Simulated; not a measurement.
# Spherical-atom relations for the screened Fe d interactions in a cubic BaFeO₃ model cell

Many-body calculations on a d shell often take two or three parameters in place of the full set of Coulomb elements. That saving rests on the shell behaving like that of a free atom. Here it is tried on the Fe d shell of BaFeO₃ in the ideal cubic perovskite structure. The cell is a model relaxed without spin polarisation, not necessarily a known phase. Three screened elements from constrained RPA, with the Fe d and anion p states in the model, fix the atomic parameters. These then predict four other elements of the same cell.

## From the interaction to three radial integrals

Two assumptions define the spherical atom. All five orbitals share one radial function R(r), and the interaction depends only on r₁, r₂ and the angle γ between the two directions:

W = Σₖ wₖ(r₁,r₂) Pₖ(cos γ)

For the bare interaction wₖ is r₍<₎ᵏ/r₍>₎ᵏ⁺¹ times e²/4πε₀. Spherical screening changes wₖ but not the form. The radial integrals are

Fᵏ = ∫∫ R²(r₁) R²(r₂) wₖ(r₁,r₂) r₁² r₂² dr₁ dr₂

Let ⟨…⟩ be the average over the unit sphere, and scale the angular functions so that ⟨y²⟩ = 1:

y(xy) = √15 xy, and likewise for xz and yz

y(x²−y²) = (√15/2)(x²−y²)

y(z²) = (√5/2)(3z²−1)

By the addition theorem, averaging Pₖ(cos γ) against a function keeps its k-th harmonic part and divides it by 2k+1. An exchange element, with p = y_m y_m′, is therefore

J(m,m′) = Σₖ Fᵏ ⟨pₖ²⟩/(2k+1)

A product of two d functions contains only k = 0, 2 and 4. For different orbitals the k = 0 part vanishes by orthogonality.

## The angular sums

All averages follow from

⟨x²ᵃ y²ᵇ z²ᶜ⟩ = (2a−1)!! (2b−1)!! (2c−1)!! / (2a+2b+2c+1)!!

**x²−y² with xy.** The product (15/2)(x³y − xy³) has zero Laplacian, so it is purely k = 4:

⟨p²⟩ = (225/4)(15 − 18 + 15)/945 = 5/7

J = (5/7)F⁴/9 = 35F⁴/441

**The other pairs.** The same sum again gives ⟨p²⟩ = 5/7. For example, xy with xz gives 225 × 3/945. By reflection symmetry the k = 2 part lies along a single d function, with coefficient c = ⟨p y⟩:

- z² with xy: c = (15√5/2)(3 − 7)/105 = −2√5/7, so c² = 20/49
- z² with xz: c = (15√5/2)(9 − 7)/105 = √5/7, so c² = 5/49
- xy with xz: c = 15√15/105 = √15/7, so c² = 15/49
- x²−y² with xz: c = (15√15/2)(3 − 1)/105 = √15/7, so c² = 15/49

The remainder, 5/7 − c², is the k = 4 part, hence

J = c²F²/5 + (5/7 − c²)F⁴/9

With Racah's combinations

A = F⁰ − F⁴/9

B = F²/49 − 5F⁴/441

C = 35F⁴/441

the exchange elements become

J(x²−y²,xy) = C

J(z²,xz) = B + C

J(xy,xz) = J(x²−y²,xz) = 3B + C

J(z²,xy) = J(z²,x²−y²) = 4B + C

The last equality holds because a 45° turn about z carries xy into x²−y². Elements with yz equal those with xz.

**Direct elements.** For y²(xy) = 15x²y² the k = 0 part is 1. The k = 2 part lies along z² with c² = 20/49. The total is ⟨y⁴⟩ = 225 × 9/945 = 15/7, which leaves 36/49 for k = 4:

U(m,m) = F⁰ + 4F²/49 + 36F⁴/441 = A + 4B + 3C

For z², ⟨y⁴⟩ = 15/7 and ⟨y³⟩ = 2√5/7 lead to the same three parts, so e_g and t₂g orbitals have equal U(m,m).

For two t₂g orbitals, (xy + xz)/√2 is xy turned by 45° about x, so its self-interaction is also U(m,m). Expanding it, with the odd terms vanishing by reflection, gives

U(m,m) = ½U(m,m) + ½U(m,m′) + J(m,m′)

U(m,m′) = U(m,m) − 2J(m,m′)

**Averaged exchange.** The ten pairs sum to 25B + 10C, so their mean is (5/2)B + C. The Slater-averaged Hund coupling is 7/5 of this:

J_S = (7/2)B + (7/5)C = (F² + F⁴)/14

## Working the numbers

| quantity | symbol | value | unit | origin |
| --- | --- | --- | --- | --- |
| exchange element between x²−y² and xy | J(x^2-y^2,xy) | 0.481 | eV | computed [1] |
| exchange element between z² and xy | J(z^2,xy) | 0.885 | eV | computed [1] |
| direct element within one t₂g orbital | U(xy,xy) | 10.16 | eV | computed [1] |
| bare direct element within a t₂g orbital, a measure of its compactness | V(xy,xy) | 23.71 | eV | computed [1] |
| the same within an e_g orbital | V(z^2,z^2) | 25.41 | eV | computed [1] |

[1] Computed: unnamed code, constrained RPA on LDA, plane waves, PAW.

The first exchange element is C itself:

C = J(x²−y²,xy) = 0.481 eV

The second gives B:

B = [J(z²,xy) − J(x²−y²,xy)]/4 = (0.885 − 0.481)/4 = 0.101 eV

The direct t₂g element gives A:

A = U(xy,xy) − 4B − 3C = 10.16 − 4 × 0.101 − 3 × 0.481 = 8.313 eV

Inverting Racah's combinations gives the Slater integrals:

F⁴ = 441C/35 = 441 × 0.481/35 = 6.06 eV

F² = 49B + 7C = 49 × 0.101 + 7 × 0.481 = 8.32 eV

F⁰ = A + F⁴/9 = 8.313 + 6.06/9 = 8.99 eV

F⁴/F² = 6.06/8.32 = 0.728

J_S = (8.32 + 6.06)/14 = 1.03 eV

The spherical predictions follow:

J(xy,xz) = 3B + C = 3 × 0.101 + 0.481 = 0.784 eV

J(z²,x²−y²) = 4B + C = 4 × 0.101 + 0.481 = 0.885 eV

U(xy,xz) = 10.16 − 2 × 0.784 = 8.592 eV

U(z²,z²) = 8.313 + 4 × 0.101 + 3 × 0.481 = 10.16 eV

The last line returns the t₂g input, as the equality of all U(m,m) requires. The t₂g exchange, 3B + C, is Kanamori's J.

| step | symbol | value | unit |
| --- | --- | --- | --- |
| Racah C | C | 0.481 | eV |
| Racah B | B | 0.101 | eV |
| Racah A | A | 8.313 | eV |
| Slater integral F⁴ | F^4 | 6.06 | eV |
| Slater integral F² | F^2 | 8.32 | eV |
| Slater integral F⁰ | F^0 | 8.99 | eV |
| ratio F⁴/F² | F^4/F^2 | 0.728 | – |
| predicted exchange between two t₂g orbitals | J(xy,xz) | 0.784 | eV |
| predicted exchange between the two e_g orbitals | J(z^2,x^2-y^2) | 0.885 | eV |
| predicted direct element between two t₂g orbitals | U'(xy,xz) | 8.592 | eV |
| predicted direct element within an e_g orbital | U(z^2,z^2) | 10.16 | eV |
| Slater-averaged Hund coupling | J_S | 1.03 | eV |

## Correcting for two orbital sizes

The bare direct elements already break the spherical relation: they should be equal, but differ by 25.41 − 23.71 = 1.70 eV. Their ratio is 1.07, so the e_g orbital is the more compact.

Both exchange inputs pair an e_g with a t₂g orbital. If the exchange elements scale with compactness as the bare direct ones do, a mixed element lies, to first order, midway between its t₂g and e_g counterparts. Half of 7% is 0.03 eV for either exchange:

J(xy,xz) = 0.784 − 0.03 ≈ 0.75 eV

J(z²,x²−y²) = 0.885 + 0.03 ≈ 0.92 eV

U(xy,xz) = 10.16 − 2 × 0.75 = 8.66 eV

For the e_g direct element, the share of the bare difference that survives screening has to be assumed. In the t₂g orbital the surviving share is 10.16/23.71 = 0.43. Applied to the difference, it gives 0.43 × 1.70 ≈ 0.7 eV:

U(z²,z²) = 10.16 + 0.7 ≈ 10.9 eV

## How far to trust the estimate

The error bars are for departures from the corrected spherical model, not for the accuracy of constrained RPA itself.

The e_g direct element is the least certain. Screening charge far from the iron would lower both orbitals' elements almost equally and leave most of the 1.70 eV standing. The e_g lobes point at the oxygen neighbours, which may screen them more strongly and shrink the difference.

The ratio F⁴/F² is above the value of roughly 0.63 usual for free 3d atoms. A common size factor cancels in this ratio, so the correction above cannot explain it. Stronger screening of F² than of F⁴, or cubic anisotropy, could. Anisotropy would disturb the exchange predictions by a few per cent. It would also disturb U(xy,xz), since a 45° turn about x is not a symmetry of the crystal.

The expected answer is therefore a divided one: the spherical relations should serve well within the t₂g shell, but one set of A, B and C should not describe t₂g and e_g together to better than several per cent.

## Committed values

- Exchange between t₂g orbitals, J(xy,xz): **0.75 ± 0.04 eV**
- Exchange between e_g orbitals, J(z²,x²−y²): **0.92 ± 0.05 eV**
- Direct element between t₂g orbitals, U(xy,xz): **8.66 ± 0.2 eV**
- Direct element within an e_g orbital, U(z²,z²): **10.9 ± 0.7 eV**

## All four bars held, and were too wide

The table compares the reference with the uncorrected spherical values, not the committed ones.

| quantity | model | reference value | unit | model less reference |
| --- | --- | --- | --- | --- |
| exchange between t₂g orbitals | 0.784 | 0.741 (a) | eV | +0.043 (+5.8 %) |
| exchange between e_g orbitals | 0.885 | 0.916 (a) | eV | −0.031 (−3.4 %) |
| direct element between t₂g orbitals | 8.592 | 8.697 (a) | eV | −0.10 (−1.2 %) |
| direct element within an e_g orbital | 10.16 | 10.99 (a) | eV | −0.83 (−7.6 %) |

(a) Full calculation, as in [1].

The committed values miss by +0.01 eV for t₂g exchange, less than 0.01 eV for e_g exchange, −0.04 eV for the direct element between t₂g orbitals and −0.09 eV within an e_g orbital. Bars several times larger than these misses were too cautious. The t₂g exchange also gained from rounding: the correction of 0.03 eV covers only part of the 0.043 eV miss.

One set of A, B and C does not describe the whole shell. In a spherical atom the e_g exchange exceeds the t₂g exchange by exactly B. Here the excess is 0.916 − 0.741 ≈ 0.18 eV, against B = 0.101 eV. The earlier verdict of "several per cent" suits the single elements but badly understates the failure for B. F² and F⁴ above are therefore fit parameters of the mixed pairs, not properties of the whole shell.

Within the t₂g shell the atomic relation survives. The two direct elements differ by 10.16 − 8.697 ≈ 1.5 eV, which agrees with twice the reference exchange to about 0.02 eV. The spherical miss in U(xy,xz) thus comes mostly from the exchange put into it.

## Causes and limits

The unequal orbital sizes account for the signs and most of the size of the misses; this is argued from the bare elements, not shown separately. Mixing with oxygen would be expected to spread the e_g orbitals. In this model the oxygen p states have orbitals of their own, which probably spares the e_g orbitals those tails.

Of the bare difference of 1.70 eV, 0.83 eV survives screening, a share of 0.49 against the assumed 0.43. The feared extra screening of the e_g lobes by oxygen did not shrink the difference below the estimate. What remains may reflect a screened interaction that depends on direction relative to the crystal axes, which the Slater form excludes.

The high ratio F⁴/F² comes from the screening: the bare elements of the same calculation give about the free-atom value.

Inputs and reference come from the same non-magnetic calculation, so the test concerns the relations alone. Another choice of orbitals or energy window would change the values, and a model without oxygen p orbitals would probably be less atomic.

A neighbouring quantity is the direct element between x²−y² and xy. The law places it below the self-interaction by twice their exchange, but the two self-interactions now differ. The full calculation puts it within a few hundredths of an eV of their mean less twice the exchange, so a mean of the two orbital sizes serves this direct element too.

Measured cost of this study's runs, whether or not they are used above (LDA, BaFeO3, 5 atoms, k-mesh 6×6×6, cutoff 420 eV), all on 4 threads of Arm Neoverse V2, shared host:

| run | screening k-mesh | wall time |
| --- | --- | --- |
| cell relaxation | – | 5 s |
| SCF and constrained RPA | 4×4×4 | 3.3 min |
